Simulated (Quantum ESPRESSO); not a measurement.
# AlAs: band edges, effective masses and transport

Wanted: the gap, valleys, effective masses and constant-relaxation-time transport of AlAs.

Main program and level: Quantum ESPRESSO 7.5; DFT PBEsol, scalar-relativistic, plane waves, GBRV ultrasoft pseudopotentials.

## 1. Starting point

The structure is cubic, space group F-43m (No. 216). Conventional cell: a = 5.661 Å, b = 5.661 Å, c = 5.661 Å, α = 90.00°, β = 90.00°, γ = 90.00°. Nearest to Al lie 4 As at 2.45 Å. As has 4 Al at 2.45 Å nearest. Farther neighbours are not listed.

## 2. A first look on a coarse mesh

A coarse mesh with broad smearing shows cheaply whether there is a gap and how far the cell is from rest. The later settings follow from it.

The input, probe.in:

```
&control
   calculation = 'scf'
   prefix = 'x'
   outdir = './tmp'
   pseudo_dir = './pseudo'
   tprnfor = .true.
   tstress = .true.
   verbosity = 'high'
/
&system
   ibrav = 0
   nat = 2
   ntyp = 2
   ecutwfc = 40.0
   ecutrho = 240.0
   occupations = 'smearing'
   smearing = 'gaussian'
   degauss = 0.01
/
&electrons
   conv_thr = 1.0d-07
   mixing_beta = 0.7
   electron_maxstep = 100
/
ATOMIC_SPECIES
 Al     26.9815  Al.upf
 As     74.9216  As.upf
CELL_PARAMETERS angstrom
     0.000000000    2.830500000    2.830500000
     2.830500000    0.000000000    2.830500000
     2.830500000    2.830500000    0.000000000
ATOMIC_POSITIONS crystal
 Al     0.000000000   0.000000000   0.000000000
 As     0.250000000   0.250000000   0.250000000
K_POINTS automatic
 6 6 6 0 0 0
```

Started as:

```console
$ OMP_NUM_THREADS=1 mpirun -n 4 pw.x -nk 4 -in probe.in > probe.out
```

The log of the run:

```text
Program PWSCF v.7.5

     This program is part of the open-source Quantum ESPRESSO suite
     for quantum simulation of materials; please cite
         "P. Giannozzi et al., J. Phys.:Condens. Matter 21 395502 (2009);
         "P. Giannozzi et al., J. Phys.:Condens. Matter 29 465901 (2017);
         "P. Giannozzi et al., J. Chem. Phys. 152 154105 (2020);
     in publications or presentations arising from this work. More details at

     Message from routine setup:
     using ibrav=0 with symmetry is DISCOURAGED, use correct ibrav instead

     G-vector sticks info
     --------------------
     sticks:   dense  smooth     PW     G-vecs:    dense   smooth      PW
     Sum         955     637    199                19195    10417    1837

     Using Slab Decomposition

     bravais-lattice index     =            0
     lattice parameter (alat)  =       7.5644  a.u.
     unit-cell volume          =     306.0667 (a.u.)^3
     number of atoms/cell      =            2
     number of atomic types    =            2
     number of electrons       =         8.00
     number of Kohn-Sham states=            8
     kinetic-energy cutoff     =      40.0000  Ry
     charge density cutoff     =     240.0000  Ry
     scf convergence threshold =      1.0E-07
     mixing beta               =       0.7000
     number of iterations used =            8  plain     mixing
     Exchange-correlation= SLA  PW   PSX  PSC
                           (   1   4  10   8   0   0   0)

     celldm(1)=   7.564444  celldm(2)=   0.000000  celldm(3)=   0.000000
     celldm(4)=   0.000000  celldm(5)=   0.000000  celldm(6)=   0.000000

     crystal axes: (cart. coord. in units of alat)
               a(1) = (   0.000000   0.707107   0.707107 )
               a(2) = (   0.707107   0.000000   0.707107 )
               a(3) = (   0.707107   0.707107   0.000000 )

     reciprocal axes: (cart. coord. in units 2 pi/alat)
               b(1) = ( -0.707107  0.707107  0.707107 )
               b(2) = (  0.707107 -0.707107  0.707107 )
               b(3) = (  0.707107  0.707107 -0.707107 )

     PseudoPot. # 1 for Al read from file:
     ./pseudo/Al.upf
     Pseudo is Ultrasoft + core correction, Zval =  3.0
     Using radial grid of  893 points,  3 beta functions with:
                l(1) =   0
                l(2) =   1
                l(3) =   2
     Q(r) pseudized with  8 coefficients,  rinner =    0.900   0.900   0.900
                                                       0.900   0.900

     PseudoPot. # 2 for As read from file:
     ./pseudo/As.upf
     Pseudo is Ultrasoft + core correction, Zval =  5.0
     Using radial grid of  875 points,  6 beta functions with:
                l(1) =   0
                l(2) =   0
                l(3) =   1
                l(4) =   1
                l(5) =   2
                l(6) =   2
     Q(r) pseudized with  8 coefficients,  rinner =    1.300   1.300   1.300
                                                       1.300   1.300

     atomic species   valence    mass     pseudopotential
     Al                3.00    26.98150     Al( 1.00)
     As                5.00    74.92160     As( 1.00)

     24 Sym. Ops. (no inversion) found

                                    s                        frac. trans.

      isym =  1     identity

 cryst.   s( 1) = (     1          0          0      )
                  (     0          1          0      )
                  (     0          0          1      )

 cart.    s( 1) = (  1.0000000 -0.0000000  0.0000000 )
                  ( -0.0000000  1.0000000  0.0000000 )
                  ( -0.0000000  0.0000000  1.0000000 )

      isym =  2     180 deg rotation - cart. axis [0,0,1]

 cryst.   s( 2) = (     0          1         -1      )
                  (     1          0         -1      )
                  (     0          0         -1      )

 cart.    s( 2) = ( -1.0000000  0.0000000  0.0000000 )
                  (  0.0000000 -1.0000000  0.0000000 )
                  (  0.0000000 -0.0000000  1.0000000 )

      isym =  3     180 deg rotation - cart. axis [0,1,0]

 cryst.   s( 3) = (     0         -1          1      )
                  (     0         -1          0      )
                  (     1         -1          0      )

 cart.    s( 3) = ( -1.0000000 -0.0000000 -0.0000000 )
                  (  0.0000000  1.0000000 -0.0000000 )
                  (  0.0000000  0.0000000 -1.0000000 )

      isym =  4     180 deg rotation - cart. axis [1,0,0]

 cryst.   s( 4) = (    -1          0          0      )
                  (    -1          0          1      )
                  (    -1          1          0      )

 cart.    s( 4) = (  1.0000000  0.0000000 -0.0000000 )
                  ( -0.0000000 -1.0000000 -0.0000000 )
                  ( -0.0000000 -0.0000000 -1.0000000 )

      isym =  5     120 deg rotation - cart. axis [-1,-1,-1]

 cryst.   s( 5) = (     0          0          1      )
[...]
cart.    s( 5) = (  0.0000000  1.0000000 -0.0000000 )
[...]
isym =  6     120 deg rotation - cart. axis [-1,1,1]

 cryst.   s( 6) = (     1         -1          0      )
[...]
cart.    s( 6) = ( -0.0000000 -1.0000000 -0.0000000 )
[...]
isym =  7     120 deg rotation - cart. axis [1,1,-1]

 cryst.   s( 7) = (    -1          1          0      )
[...]
cart.    s( 7) = ( -0.0000000  1.0000000  0.0000000 )
[...]
isym =  8     120 deg rotation - cart. axis [1,-1,1]

 cryst.   s( 8) = (     0          0         -1      )
[...]
cart.    s( 8) = (  0.0000000 -1.0000000  0.0000000 )
[...]
isym =  9     120 deg rotation - cart. axis [1,1,1]

 cryst.   s( 9) = (     0          1          0      )
[...]
cart.    s( 9) = ( -0.0000000  0.0000000  1.0000000 )
[...]
isym = 10     120 deg rotation - cart. axis [-1,1,-1]

 cryst.   s(10) = (    -1          0          1      )
[...]
cart.    s(10) = (  0.0000000 -0.0000000  1.0000000 )
[...]
isym = 11     120 deg rotation - cart. axis [1,-1,-1]

 cryst.   s(11) = (     1          0         -1      )
[...]
cart.    s(11) = (  0.0000000  0.0000000 -1.0000000 )
[...]
isym = 12     120 deg rotation - cart. axis [-1,-1,1]

 cryst.   s(12) = (     0         -1          0      )
[...]
cart.    s(12) = ( -0.0000000 -0.0000000 -1.0000000 )
[...]
occupation numbers
     1.0000   1.0000   1.0000   1.0000   0.0000   0.0000   0.0000   0.0000

          k = 0.1179 0.1179-0.1179 (  1315 PWs)   bands (ev):

    -6.8527   2.6615   4.5226   4.5226   7.5266   9.4713   9.4713   9.9128

     occupation numbers
     1.0000   1.0000   1.0000   1.0000   0.0000   0.0000   0.0000   0.0000

          k = 0.2357 0.2357-0.2357 (  1308 PWs)   bands (ev):

    -6.1688   0.2504   4.1177   4.1177   7.0690   9.6002   9.6002  12.1723

     occupation numbers
     1.0000   1.0000   1.0000   1.0000   0.0000   0.0000   0.0000   0.0000

          k =-0.3536-0.3536 0.3536 (  1308 PWs)   bands (ev):

    -5.6907  -0.8372   3.9550   3.9550   6.8419   9.4119   9.4119  12.3882

     occupation numbers
     1.0000   1.0000   1.0000   1.0000   0.0000   0.0000   0.0000   0.0000

          k = 0.2357 0.0000-0.0000 (  1311 PWs)   bands (ev):

    -6.7616   2.7576   3.9924   3.9924   7.9992   8.6446  10.3730  10.3730

     occupation numbers
     1.0000   1.0000   1.0000   1.0000   0.0000   0.0000   0.0000   0.0000

          k = 0.3536 0.1179-0.1179 (  1315 PWs)   bands (ev):

    -6.2041   0.9086   3.3350   3.5419   7.7924   9.2341  10.2680  10.9678

     occupation numbers
     1.0000   1.0000   1.0000   1.0000   0.0000   0.0000   0.0000   0.0000

          k =-0.2357-0.4714 0.4714 (  1310 PWs)   bands (ev):

    -5.5837  -0.5229   2.6432   3.5085   7.6715   9.4961  10.5213  11.8459

     occupation numbers
     1.0000   1.0000   1.0000   1.0000   0.0000   0.0000   0.0000   0.0000

          k =-0.1179-0.3536 0.3536 (  1315 PWs)   bands (ev):

    -5.7536  -0.1694   2.4332   3.8968   7.9975   9.5739  10.1853  12.1597

     occupation numbers
     1.0000   1.0000   1.0000   1.0000   0.0000   0.0000   0.0000   0.0000

          k = 0.0000-0.2357 0.2357 (  1313 PWs)   bands (ev):

[...]
occupation numbers
[...]
k = 0.4714 0.0000-0.0000 (  1299 PWs)   bands (ev):

[...]
occupation numbers
[...]
k =-0.1179-0.5893 0.5893 (  1300 PWs)   bands (ev):

[...]
occupation numbers
[...]
k =-0.0000-0.4714 0.4714 (  1316 PWs)   bands (ev):

[...]
occupation numbers
[...]
k =-0.7071 0.0000 0.0000 (  1298 PWs)   bands (ev):

    -5.1383  -0.6765   2.5867   2.5867   6.1016   6.9891  15.0628  15.0628

     occupation numbers
     1.0000   1.0000   1.0000   1.0000   0.0000   0.0000   0.0000   0.0000

          k =-0.2357-0.4714 0.7071 (  1300 PWs)   bands (ev):

    -5.6392   0.1152   2.0242   3.1127   8.3754   9.2714   9.8658  12.6717

     occupation numbers
     1.0000   1.0000   1.0000   1.0000   0.0000   0.0000   0.0000   0.0000

          k =-0.1179-0.3536 0.5893 (  1302 PWs)   bands (ev):

    -5.2748  -0.3714   1.5663   2.7256   8.6455   9.2963  11.4364  12.1346

     occupation numbers
     1.0000   1.0000   1.0000   1.0000   0.0000   0.0000   0.0000   0.0000

          k =-0.7071 0.2357 0.0000 (  1300 PWs)   bands (ev):

    -5.1131  -0.4349   1.8079   2.0485   7.8662   8.8299  11.8528  12.5549

     occupation numbers
     1.0000   1.0000   1.0000   1.0000   0.0000   0.0000   0.0000   0.0000

     the Fermi energy is     5.5269 ev

!    total energy              =     -46.70946887 Ry
     estimated scf accuracy    <          8.1E-09 Ry
     smearing contrib. (-TS)   =      -0.00000000 Ry
     internal energy E=F+TS    =     -46.70946887 Ry

     The total energy is F=E-TS. E is the sum of the following terms:
     one-electron contribution =       4.04654890 Ry
     hartree contribution      =       1.62198211 Ry
     xc contribution           =     -35.55730724 Ry
     ewald contribution        =     -16.82069265 Ry

     convergence has been achieved in   6 iterations

     Forces acting on atoms (cartesian axes, Ry/au):

     atom    1 type  1   force =     0.00000000    0.00000000    0.00000000
     atom    2 type  2   force =     0.00000000    0.00000000   -0.00000000
     The non-local contrib.  to forces
     atom    1 type  1   force =     0.00000000    0.00000000    0.00000000
     atom    2 type  2   force =     0.00000000    0.00000000   -0.00000000
     The ionic contribution  to forces
     atom    1 type  1   force =     0.00000000    0.00000000    0.00000000
     atom    2 type  2   force =     0.00000000   -0.00000000    0.00000000
     The local contribution  to forces
     atom    1 type  1   force =     0.00000000   -0.00000000   -0.00000000
     atom    2 type  2   force =    -0.00000000   -0.00000000   -0.00000000
     The core correction contribution to forces
     atom    1 type  1   force =     0.00000000   -0.00000000    0.00000000
     atom    2 type  2   force =    -0.00000000    0.00000000   -0.00000000
     The Hubbard contrib.    to forces
     atom    1 type  1   force =     0.00000000    0.00000000    0.00000000
     atom    2 type  2   force =     0.00000000    0.00000000    0.00000000
     The SCF correction term to forces
     atom    1 type  1   force =     0.00000000   -0.00000000   -0.00000000
     atom    2 type  2   force =    -0.00000000    0.00000000   -0.00000000

     Total force =     0.000000     Total SCF correction =     0.000000

     Computing stress (Cartesian axis) and pressure

          total   stress  (Ry/bohr**3)                   (kbar)     P=        7.43
   0.00005053  -0.00000000   0.00000000            7.43       -0.00        0.00
   0.00000000   0.00005053   0.00000000            0.00        7.43        0.00
   0.00000000   0.00000000   0.00005053            0.00        0.00        7.43

     kinetic stress (kbar)   1970.33      0.00      0.00
                                0.00   1970.33     -0.00
                                0.00      0.00   1970.33

     local   stress (kbar)   3974.06      0.00      0.00
                                0.00   3974.06      0.00
                                0.00      0.00   3974.06

     nonloc. stress (kbar)  -2384.92     -0.00      0.00
                               -0.00  -2384.92      0.00
                                0.00      0.00  -2384.92

     hartree stress (kbar)    259.86     -0.00     -0.00
                               -0.00    259.86      0.00
                               -0.00      0.00    259.86

     exc-cor stress (kbar)  13508.29     -0.00     -0.00
                               -0.00  13508.29     -0.00
                               -0.00     -0.00  13508.29

     corecor stress (kbar) -14625.34      0.00      0.00
                                0.00 -14625.34      0.00
                                0.00      0.00 -14625.34

     ewald   stress (kbar)  -2694.85     -0.00      0.00
                               -0.00  -2694.85      0.00
                                0.00      0.00  -2694.85

     hubbard stress (kbar)      0.00      0.00      0.00
                                0.00      0.00      0.00
                                0.00      0.00      0.00

     DFT-D   stress (kbar)      0.00      0.00      0.00
[...]
XDM     stress (kbar)      0.00      0.00      0.00
[...]
dft-nl  stress (kbar)      0.00      0.00      0.00
                                0.00      0.00      0.00
                                0.00      0.00      0.00

     TS-vdW  stress (kbar)      0.00      0.00      0.00
                                0.00      0.00      0.00
                                0.00      0.00      0.00

     MDB     stress (kbar)      0.00      0.00      0.00
                                0.00      0.00      0.00
                                0.00      0.00      0.00

     3D-RISM stress (kbar)      0.00      0.00      0.00
                                0.00      0.00      0.00
                                0.00      0.00      0.00

     Writing all to output data dir ./tmp/x.save/ :
     XML data file, charge density, pseudopotentials, collected wavefunctions

   JOB DONE.
```

Run time: 2 s. Hardware: 4 MPI ranks of Arm Neoverse V1, shared host; peak memory 0.08 GiB.

This step gave:

```
free energy                  : -635.5147 eV
energy per atom              : -317.7573 eV
volume per atom              : 22.68 Å³
pressure                     : 0.743 GPa
gap on the ground-state mesh : 1.311 eV
```

The cell starts near rest (0.7 GPa), and the mesh shows a gap of 1.31 eV.

[end of part 1 of 5]

[Launcher and loader lines and one remark on files are left out of these logs.]

[Logs are printed without paths, hosts, clocks, repeated set-up lines and the standing remarks that a program may print on its own settings, such as how far it seeks lower states.]

[Hosts, paths, dates, database ids (printed as entryN), source tags and the programs' standing remarks are cut or masked in the printed files.]
